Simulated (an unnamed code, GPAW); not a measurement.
# 1T-VSSe monolayer in an electric field

How does 1T-VSSe monolayer screen a perpendicular field?

Program: GPAW 26.7.0 and the unnamed code. Level of theory: unnamed-code plane waves; layer without images along its normal, relaxation of atoms and in-plane cell; PAW set soft_1, in the first sound run; inputs show where later runs differ. Results are calculated unless marked as measured.

### Step 1. Starting point

The cell holds 3 atoms: 1 Se, 1 V and 1 S. Its edges and angles: a = 3.250 Å, b = 3.250 Å, c = 17.366 Å, α = 90.0°, β = 90.0°, γ = 120.0°. Vacuum lies along c.

### Step 2. Relaxation

Forces are removed first; all later runs use this geometry.

The input, input.yaml:

```yaml
crystal:
  lattice:
    - [3.25, 0.0, 0.0]
    - [-1.625, 2.8145825623, 0.0]
    - [0.0, 0.0, 17.3660927913]
  atoms:
    - { symbol: Se, position: [0.6666666667, 0.3333333333, 0.4030843371] }
    - { symbol: V, position: [0.0, 0.0, 0.5064715475], spin: 1.0 }
    - { symbol: S, position: [0.3333333333, 0.6666666667, 0.5969156629] }
  periodic: [true, true, false]
magnetization:
  spin_polarized: true
kpoints:
  mp_grid: { grid: [12, 12, 1] }
hamiltonian:
  xc: pbe
  pseudopotentials: { kind: paw, paw: { folder: soft_1 } }
scf:
  occupations: { method: fermi_dirac, width: 0.05 }
relax:
  f_tol: 0.01
  max_steps: 90
  cell: {}
```

Launch:

```sh
$ dft run input.yaml --threads 4 --pin off --max-ram 8192MiB --backend cpu --events-out ev --progress --plain --runs-dir out
```

Numbers of over 12 decimals in the logs are rounded to 6 here.

The program printed:

```text
Warning: crystal.periodic: the lattice vector that does not repeat stood 0.000° off the slab's normal, 17.366 Å along it as the deck builds it. The run solves the slab on a vector along the normal, 30.532 Å long, with every atom where it was (on the deck's vector they left 14.00 Å outside them, and the widest stretch free of ions among them is 1.80 Å). A fractional position that the run reports is one of the run's ce [...]
crystal.periodic: the lattice vector that does not repeat stood 0.000° off the slab's normal, 17.366 Å along it as the deck builds it. The run solves the slab on a vector along the normal, 30.532 Å long, with every atom where it was (on the deck's vector they left 14.00 Å outside them, and the widest stretch free of ions among them is 1.80 Å). A fractional position that the run reports is one of the run's cell, which [...]
Engine: dft, x86_64-unknown-linux-gnu
Pseudopotentials: kind: paw
Pseudopotential: Se, paw, valence charge 16, recommended cutoff 420 eV (normal), soft_1/Se.paw
Pseudopotential: V, paw, valence charge 13, recommended cutoff 420 eV (normal), soft_1/V.paw
Pseudopotential: S, paw, valence charge 6, recommended cutoff 420 eV (normal), soft_1/S.paw
Functional definition: PBE
  parameter kappa = 0.804
  parameter beta = 0.066725
  exchange = pbe_x(kappa = kappa, mu = beta*pi^2/3)
  correlation = pbe_c(beta = beta)
Crystal: 3 atoms, lattice volume = 279.290 Å³
Basis set: ecut = 420 eV, 5575 PW (Γ), exchange–correlation on 48×48×432 points (8 copies of the dense FFT grid, shifted against one another)
Bands: 22, of which v1, the nominal top of the filled ones, is band 18 counted from 1 (17 counted from 0)
Symmetry: 6 space group operations
Space group: P3m1 (ITA 156), of the structure as read, at distance tolerance 6.5e-5 Å
Magnetic group: BNS 156.49 (UNI 1279), of the structure as read, at distance tolerance 6.5e-5 Å
k-points: 19 of 144 (time reversal used)
Non-local potential: Se, projectors of the file, l = 0: 2, l = 1: 2, l = 2: 3, l = 3: 1
Non-local potential: V, projectors of the file, l = 0: 3, l = 1: 2, l = 2: 3, l = 3: 1
Non-local potential: S, projectors of the file, l = 0: 2, l = 1: 2, l = 2: 1
PAW form: soft (Blöchl's): semilocal exchange-correlation on the pseudo side does not see the compensation charge
PAW one-centre angular grid: Se, 590 points (default); XC on 64 Gauss nodes
PAW one-centre angular grid: V, 590 points (default); XC on 64 Gauss nodes
PAW one-centre angular grid: S, 110 points (default); XC on 64 Gauss nodes
Initial density: superposition of atomic densities (neutral atoms: chi_scale 0, normalization atom)
Starting moments: Σ|m| = 1 μB on 1 of 3 sites
Initial wavefunctions: pseudopotential atomic-orbital guess
Functional: x = pbe(κ = 0.804, μ = 0.219515), c = pbe(β = 0.066725)
SCF iter   1: F=—  HF=-9286.374544 eV  |F-HF|=—  |Δ(HF+E_count)|=         —  Δρ=1.33e-2 (↑1.33e-2 ↓9.86e-3)  dr2=2.42e0  dr2_m=3.56e-2  M=0.716 μB ∫|m|=0.957 μB  β_m=0.30  ethr=3.10e-3  ⟨swp⟩=15.1  Hψ=6719  notcnv=0
Mixer restart at iter 1: flushing history
preconditioner: auto → LDOS  [metal: Δε(μ)=0.042 eV  Ē_g=7.219 eV  σ=0.050 eV  W_gap=0.21  n_scr=18 (ndim 8)  ℏωp=9.2 eV  f_vac=0.759  D(μ)=1.17/eV (n_scr^D=8)]
spin=Collinear: LDOS preconditioning applied to the charge; magnetization (m = ρ↑ − ρ↓) channel mixes plain (no charge-response kernel on spin).
SCF iter   2: F=—  HF=-9285.705274 eV  |F-HF|=—  |Δ(HF+E_count)|=   6.69e-1  Δρ=6.84e-3 (↑6.84e-3 ↓5.54e-3)  dr2=4.84e-1  dr2_m=1.38e-2  M=0.722 μB ∫|m|=0.978 μB  β_m=0.41  ethr=3.10e-3  ⟨swp⟩=2.7  Hψ=1644  notcnv=0
SCF iter   3: F=—  HF=-9285.594779 eV  |F-HF|=—  |Δ(HF+E_count)|=   1.10e-1  Δρ=2.55e-3 (↑2.19e-3 ↓2.55e-3)  dr2=2.87e-2  dr2_m=2.56e-3  M=0.724 μB ∫|m|=0.992 μB  β_m=0.71  ethr=1.38e-3  ⟨swp⟩=3.4  Hψ=1754  notcnv=0
SCF iter   4: F=—  HF=-9285.632546 eV  |F-HF|=—  |Δ(HF+E_count)|=         —  Δρ=1.58e-3 (↑1.58e-3 ↓6.08e-4)  dr2=1.18e-2  dr2_m=1.28e-3  M=0.705 μB ∫|m|=0.956 μB  β_m=0.71  ethr=8.20e-5  ⟨swp⟩=3.1  Hψ=2029  notcnv=0
SCF iter   5: F=—  HF=-9285.629732 eV  |F-HF|=—  |Δ(HF+E_count)|=   2.81e-3  Δρ=2.58e-4 (↑2.58e-4 ↓2.05e-4)  dr2=1.05e-3  dr2_m=2.13e-5  M=0.714 μB ∫|m|=0.973 μB  β_m=0.66  ethr=3.36e-5  ⟨swp⟩=3.3  Hψ=1942  notcnv=0
SCF iter   6: F=—  HF=-9285.629661 eV  |F-HF|=—  |Δ(HF+E_count)|=   7.12e-5  Δρ=7.89e-5 (↑6.44e-5 ↓7.89e-5)  dr2=2.55e-5  dr2_m=5.17e-6  M=0.714 μB ∫|m|=0.973 μB  β_m=0.78  ethr=2.99e-6  ⟨swp⟩=3.0  Hψ=1385  notcnv=0
SCF iter   7: F=—  HF=-9285.629701 eV  |F-HF|=—  |Δ(HF+E_count)|=   4.01e-5  Δρ=2.90e-5 (↑1.78e-5 ↓2.90e-5)  dr2=5.46e-6  dr2_m=7.11e-7  M=0.715 μB ∫|m|=0.974 μB  β_m=0.83  ethr=7.28e-8  ⟨swp⟩=3.5  Hψ=1832  notcnv=0
SCF iter   8: F=—  HF=-9285.629703 eV  |F-HF|=—  |Δ(HF+E_count)|=   1.66e-6  Δρ=1.85e-5 (↑1.85e-5 ↓9.80e-6)  dr2=1.30e-6  dr2_m=4.12e-7  M=0.716 μB ∫|m|=0.975 μB  β_m=0.80  ethr=1.56e-8  ⟨swp⟩=3.0  Hψ=1658  notcnv=0
SCF iter   9: F=—  HF=-9285.629703 eV  |F-HF|=—  |Δ(HF+E_count)|=   1.85e-7  Δρ=9.84e-6 (↑9.84e-6 ↓5.00e-6)  dr2=2.53e-7  dr2_m=1.20e-7  M=0.716 μB ∫|m|=0.975 μB  β_m=0.78  ethr=3.71e-9  ⟨swp⟩=2.9  Hψ=1503  notcnv=0
SCF iter  10: F=—  HF=-9285.629703 eV  |F-HF|=—  |Δ(HF+E_count)|=   4.48e-8  Δρ=2.47e-6 (↑2.47e-6 ↓1.53e-6)  dr2=2.12e-8  dr2_m=8.30e-9  M=0.716 μB ∫|m|=0.975 μB  β_m=0.81  ethr=7.23e-10  ⟨swp⟩=3.3  Hψ=1639  notcnv=0
SCF iter  11: F=-9285.629703 eV  HF=-9285.629703 eV  |F-HF|=1.69e-10  |Δ(HF+E_count)|=   9.05e-9  Δρ=9.61e-7 (↑9.61e-7 ↓4.23e-7)  dr2=1.01e-8  dr2_m=3.44e-10  M=0.716 μB ∫|m|=0.976 μB  ethr=6.06e-11  ⟨swp⟩=2.7  Hψ=3515  notcnv=0
SCF 1 converged in 11 iterations: F = -9285.629703 eV  dr2 = 1.01e-8
  greatest PAW one-centre occupation: 1.000 electrons in one spin orbital (limit 2), on the Se atom at site 0 (counted from 0), in its partial waves of l = 2
relax step   1: F+E_penalty+E_count = -9285.62970285 eV  Δ(F+E_penalty+E_count) = +0.000e0 eV  max|allowed force component| = 1.897e0 eV/Å  Δτ_max = 0.0000 Å  P = -2.757 N/m  Ω = 279.290 Å³  fix = [c, alpha, beta]  reactions: c -0.000 N/m  (11 SCF iters, dr2 threshold 1.00e-7 eV, accepted)
Crystal: 3 atoms, lattice volume = 282.634 Å³
Basis set: ecut = 420 eV, 5635 PW (Γ), exchange–correlation on 48×48×432 points (8 copies of the dense FFT grid, shifted against one another)
Initial density: handed on by an earlier stage of this run
Starting moments: Σ|m| = 1 μB on 1 of 3 sites; this step starts from the density that it was given
Initial wavefunctions: those handed on with the density
[...]
SCF iter   4: F=—  HF=-9285.921454 eV  |F-HF|=—  |Δ(HF+E_count)|=   1.20e-4  Δρ=6.38e-5 (↑6.38e-5 ↓5.79e-5)  dr2=3.96e-5  dr2_m=6.54e-6  M=0.676 μB ∫|m|=0.884 μB  β_m=0.73  ethr=1.26e-7  ⟨swp⟩=3.4  Hψ=1969  notcnv=0
SCF iter   5: F=—  HF=-9285.921447 eV  |F-HF|=—  |Δ(HF+E_count)|=   6.43e-6  Δρ=2.88e-5 (↑2.88e-5 ↓2.60e-5)  dr2=2.47e-6  dr2_m=1.63e-6  M=0.677 μB ∫|m|=0.886 μB  β_m=0.84  ethr=1.13e-7  ⟨swp⟩=3.6  Hψ=1802  notcnv=0
SCF iter   6: F=—  HF=-9285.921448 eV  |F-HF|=—  |Δ(HF+E_count)|=   8.55e-7  Δρ=9.40e-6 (↑6.46e-6 ↓9.40e-6)  dr2=5.53e-7  dr2_m=3.45e-8  M=0.678 μB ∫|m|=0.887 μB  β_m=0.78  ethr=7.06e-9  ⟨swp⟩=3.4  Hψ=1858  notcnv=0
SCF iter   7: F=—  HF=-9285.921448 eV  |F-HF|=—  |Δ(HF+E_count)|=   2.10e-7  Δρ=3.96e-6 (↑3.96e-6 ↓3.46e-6)  dr2=4.20e-8  dr2_m=2.43e-8  M=0.678 μB ∫|m|=0.887 μB  β_m=0.89  ethr=1.58e-9  ⟨swp⟩=2.8  Hψ=1474  notcnv=0
SCF iter   8: F=-9285.921449 eV  HF=-9285.921449 eV  |F-HF|=4.32e-8  |Δ(HF+E_count)|=   4.05e-7  Δρ=1.16e-6 (↑1.16e-6 ↓1.14e-6)  dr2=1.67e-8  dr2_m=1.81e-10  M=0.678 μB ∫|m|=0.887 μB  ethr=1.20e-10  ⟨swp⟩=3.3  Hψ=3522  notcnv=0
SCF 3 converged in 8 iterations: F = -9285.921449 eV  dr2 = 1.67e-8
relax step   3: F+E_penalty+E_count = -9285.92144890 eV  Δ(F+E_penalty+E_count) = -1.725e-2 eV  max|allowed force component| = 1.537e-1 eV/Å  Δτ_max = 0.0367 Å  P = -0.091 N/m  Ω = 283.039 Å³  energy of the carried Pulay correction = -2.227e-4 eV  fix = [c, alpha, beta]  reactions: c -0.000 N/m  (8 SCF iters, dr2 threshold 3.00e-7 eV, accepted)
[...]
relax step   4: F+E_penalty+E_count = -9285.92258387 eV  Δ(F+E_penalty+E_count) = -1.135e-3 eV  max|allowed force component| = 2.638e-2 eV/Å  Δτ_max = 0.0086 Å  P = +0.022 N/m  Ω = 283.469 Å³  energy of the carried Pulay correction = -2.481e-4 eV  fix = [c, alpha, beta]  reactions: c +0.000 N/m  (6 SCF iters, dr2 threshold 3.00e-7 eV, accepted)
[...]
relax step   5: F+E_penalty+E_count = -9285.92262213 eV  Δ(F+E_penalty+E_count) = -3.826e-5 eV  max|allowed force component| = 8.897e-4 eV/Å  Δτ_max = 0.0023 Å  P = +0.017 N/m  Ω = 283.758 Å³  energy of the carried Pulay correction = -2.651e-4 eV  fix = [c, alpha, beta]  reactions: c +0.000 N/m  (6 SCF iters, dr2 threshold 4.35e-8 eV, accepted)
Initial wavefunctions: pseudopotential atomic-orbital guess (no wavefunctions were taken with the density)
iter 1 solved again at ethr=1.08e-7 eV; its pass at ethr=3.10e-3 eV (dr2=3.79e-5 eV) is discarded
SCF iter   1: F=—  HF=-9285.917339 eV  |F-HF|=—  |Δ(HF+E_count)|=         —  Δρ=8.74e-5 (↑8.74e-5 ↓8.24e-5)  dr2=2.20e-6  dr2_m=5.42e-8  M=0.692 μB ∫|m|=0.903 μB  β_m=0.65  ethr=1.08e-7  ⟨swp⟩=6.7  Hψ=10115  notcnv=0
preconditioner: auto → LDOS  [metal: Δε(μ)=0.109 eV  Ē_g=7.048 eV  σ=0.050 eV  W_gap=0.46  n_scr=16 (ndim 8)  ℏωp=9.1 eV  f_vac=0.776  D(μ)=1.45/eV (n_scr^D=8)]
spin=Collinear: LDOS preconditioning applied to the charge; magnetization (m = ρ↑ − ρ↓) channel mixes plain (no charge-response kernel on spin).
SCF iter   2: F=—  HF=-9285.921696 eV  |F-HF|=—  |Δ(HF+E_count)|=   4.36e-3  Δρ=3.06e-5 (↑3.06e-5 ↓2.89e-5)  dr2=3.42e-7  dr2_m=6.73e-9  M=0.692 μB ∫|m|=0.903 μB  β_m=0.62  ethr=6.30e-9  ⟨swp⟩=3.7  Hψ=1652  notcnv=0
SCF iter   3: F=—  HF=-9285.922871 eV  |F-HF|=—  |Δ(HF+E_count)|=   1.18e-3  Δρ=3.78e-6 (↑3.78e-6 ↓3.56e-6)  dr2=1.15e-8  dr2_m=1.41e-10  M=0.692 μB ∫|m|=0.903 μB  β_m=0.65  ethr=9.76e-10  ⟨swp⟩=3.5  Hψ=1498  notcnv=0
SCF iter   4: F=—  HF=-9285.922929 eV  |F-HF|=—  |Δ(HF+E_count)|=   5.75e-5  Δρ=5.92e-7 (↑5.92e-7 ↓5.63e-7)  dr2=8.51e-10  dr2_m=1.19e-11  M=0.692 μB ∫|m|=0.903 μB  β_m=0.66  ethr=3.27e-11  ⟨swp⟩=3.9  Hψ=1872  notcnv=0
SCF iter   5: F=—  HF=-9285.922980 eV  |F-HF|=—  |Δ(HF+E_count)|=   5.08e-5  Δρ=1.68e-7 (↑1.68e-7 ↓1.53e-7)  dr2=7.64e-10  dr2_m=6.21e-12  M=0.692 μB ∫|m|=0.903 μB  β_m=0.74  ethr=2.43e-12  ⟨swp⟩=5.8  Hψ=2516  notcnv=0
SCF iter   6: F=—  HF=-9285.922980 eV  |F-HF|=—  |Δ(HF+E_count)|=   1.39e-8  Δρ=1.09e-7 (↑1.09e-7 ↓8.33e-8)  dr2=1.96e-10  dr2_m=3.52e-12  M=0.692 μB ∫|m|=0.903 μB  β_m=0.82  ethr=2.18e-12  ⟨swp⟩=2.1  Hψ=1117  notcnv=0
SCF iter   7: F=—  HF=-9285.922980 eV  |F-HF|=—  |Δ(HF+E_count)|=   4.84e-9  Δρ=2.35e-8 (↑2.35e-8 ↓1.81e-8)  dr2=1.77e-11  dr2_m=2.19e-13  M=0.692 μB ∫|m|=0.903 μB  β_m=0.82  ethr=1.00e-12  ⟨swp⟩=2.3  Hψ=1110  notcnv=0
SCF iter   8: F=—  HF=-9285.922980 eV  |F-HF|=—  |Δ(HF+E_count)|=  1.44e-10  Δρ=5.48e-9 (↑5.48e-9 ↓5.37e-9)  dr2=1.45e-12  dr2_m=1.40e-14  M=0.692 μB ∫|m|=0.903 μB  β_m=0.82  ethr=1.00e-12  ⟨swp⟩=1.3  Hψ=866  notcnv=0
SCF iter   9: F=-9285.922980 eV  HF=-9285.922980 eV  |F-HF|=4.37e-11  |Δ(HF+E_count)|=  5.98e-10  Δρ=3.72e-9 (↑3.72e-9 ↓2.71e-9)  dr2=1.42e-13  dr2_m=5.24e-15  M=0.692 μB ∫|m|=0.903 μB  ethr=1.00e-12  ⟨swp⟩=7.4  Hψ=4474  notcnv=0
SCF 6 converged in 9 iterations: F = -9285.922980 eV  dr2 = 1.42e-13
relax step   6: F+E_penalty+E_count = -9285.92297987 eV  Δ(F+E_penalty+E_count) = -3.577e-4 eV  max|allowed force component| = 6.549e-4 eV/Å  Δτ_max = 0.0000 Å  P = +0.028 N/m  Ω = 283.758 Å³  fix = [c, alpha, beta]  reactions: c +0.000 N/m  stress off target by 2.84e-2 N/m on what of the cell is left free  SCF on the basis re-selected at this cell (its energy is not comparable with the rows above)  (9 SCF iters)
basis re-selected at this cell: Δ(F+E_penalty+E_count) = -3.577e-4 eV, ΔP = +0.011 N/m vs the last step (what re-selecting the basis moved, of the pressure what is left beyond the Pulay correction that the steps carried, after the strain that the cell walked since its last selection, with what the two solves' SCF thresholds leave and, on support functions, any second-order correction that the steps lacked; it is no m [...]
SCF converged after 9 iterations
Magnetization: 0.6923 μB (17.8462 up, 17.1538 down)
Absolute magnetization: 0.9019 μB (∫|ρ↑−ρ↓|, with the PAW one-centre terms)
Spin contamination: 0.0258 ħ² per cell (⟨S²⟩ above its minimum at these occupations)
Per-site moments (μB) at R_I (Å): [(-0.051169, 1.032753), (0.625306, 0.968315), (-0.010685, 0.968315)]
Free energy (F): -9285.922980 eV
Harris-Foulkes:  -9285.922980 eV  (|F-HF|=4.37e-11)
Internal energy: -9285.910765 eV  (E = F + TS)
E sigma→0 (E₀):  -9285.916872 eV
Entropy (-TS):   -0.012215 eV (-4.072 meV/atom)
Fermi energy:    -5.204782 eV
--- Per-component energies (eV) ---
  E_band       = -1111.056936
  E_kinetic    = 511.309115
  E_local      = -78001.200954  (includes V_loc(G=0)·N_el)
  E_nonlocal   = -239.175604
  E_hartree    = 38673.075814
  E_xc         = -288.981416
  E_vxc        = -318.496132  (∫ρ·V_xc dr)
  E_paw        = -3863.771232  (= ΣΔE_a)
  E_vpaw       = -409.645680  (= ΣTr[D̂ρ^β])
  E_aug_tail   = 0.000708  (compensation charges beyond the density's cutoff)
  E_ewald      = 33922.832803
  E_smearing   = -0.012215  (= −TS)
  E_closure    = -0.000000  (closes the sum)
  Σ components = -9285.922980   (vs F -9285.922980, Δ=0.00e0)
--- Forces (eV/Å), atoms counted from 1 ---
  atom   1  Se     0.00000000    -0.00000000     0.00010537
  atom   2  V      0.00000000     0.00000000    -0.00065493
  atom   3  S      0.00000000     0.00000000     0.00054956
  max |Σ_I F_I| component: 3.58e-9 eV/Å
--- 2D stress c σ (N/m, compression-positive) ---
        0.028424       0.000000      -0.000000
       -0.000000       0.028424      -0.000000
       -0.000000      -0.000000       0.000000
  P = ½ c Tr σ = 0.0284 N/m
--- Relaxed structure (5 steps of the walk, 5 accepted, 1 SCFs on fresh bases) ---
  F+E_penalty+E_count = -9285.92297987 eV   max|allowed force component| = 6.549e-4 eV/Å   (the final SCF, on the basis selected at the relaxed cell)
  cell:  # Å, volume = 283.7583 Å³
    - [3.275895, 0.0, 0]
    - [-1.637948, 2.837009, 0]
    - [0, 0, 30.532186]
  atoms:
    - { symbol: Se, position: [0.666667, 0.333333, 0.234618] }
    - { symbol: V, position: [3.8350331149235306e-19, 0, 0.288347] }
    - { symbol: S, position: [0.333333, 0.666667, 0.333886] }
```

Elapsed: 25 s, on 4 threads of AMD EPYC 7R13 (Zen 3), shared host; peak memory 0.78 GiB; 95 s of CPU time.

Relaxation path:

```csv
step,energy less that of the first step (eV),largest force component (eV/Å),volume (Å³)
1,0.0000,1.8967,279.29
2,-0.2745,0.6612,282.63
3,-0.2917,0.1537,283.04
4,-0.2929,0.0264,283.47
5,-0.2929,0.0009,283.76
6*,-0.2933,0.0007,283.76
```

Relaxation steps marked * repeat the geometry before them on a plane-wave basis chosen anew for their cell, so energy and pressure can jump there.

The run keeps the 6 symmetry operations that it works with, so distortions that break them were not tested.

```csv
cell as run,before,after,change
a (Å),3.250,3.276,+0.8 %
b (Å),3.250,3.276,+0.8 %
```

The atoms that moved most (Å, along periodic axes as changes of fractional coordinates times the final cell, across vacuum about the mean position):

```csv
atom,dx,dy,dz,length
S3,0.000,0.000,-0.172,0.172
Se1,0.000,0.000,0.163,0.163
V2,0.000,0.000,0.008,0.008
```

The relaxed structure:

```
Se V S
1.0
     3.27590    0.00000    0.00000
    -1.63795    2.83701    0.00000
     0.00000    0.00000   30.53219
Se V S
1 1 1
Direct
  0.66667 0.33333 0.23462
  0.00000 0.00000 0.28835
  0.33333 0.66667 0.33389
```

Numbers from this step:

| Quantity | Value |
| --- | --- |
| free energy | -9285.9230 eV |
| smearing term TS | 0.01221 eV |
| magnetization | 0.6923 μB |
| absolute magnetization | 0.9019 μB |
| site moments | -0.05117, 0.6253, -0.01069 μB |
| symmetry operations | 6 |

Site moment by atom:

```csv
atom,site moment (μB)
Se1,-0.051
V2,0.625
S3,-0.011
```

The relaxation lowered the energy of the cell by 0.293 eV.

(Continued in part 2 of 3.)

[Logs are printed without paths, hosts, clocks, repeated set-up lines and the standing remarks that a program may print on its own settings, such as how far it seeks lower states.]

[Hosts, paths, dates, database ids (printed as entryN), source tags and the programs' standing remarks are cut or masked in the printed files.]
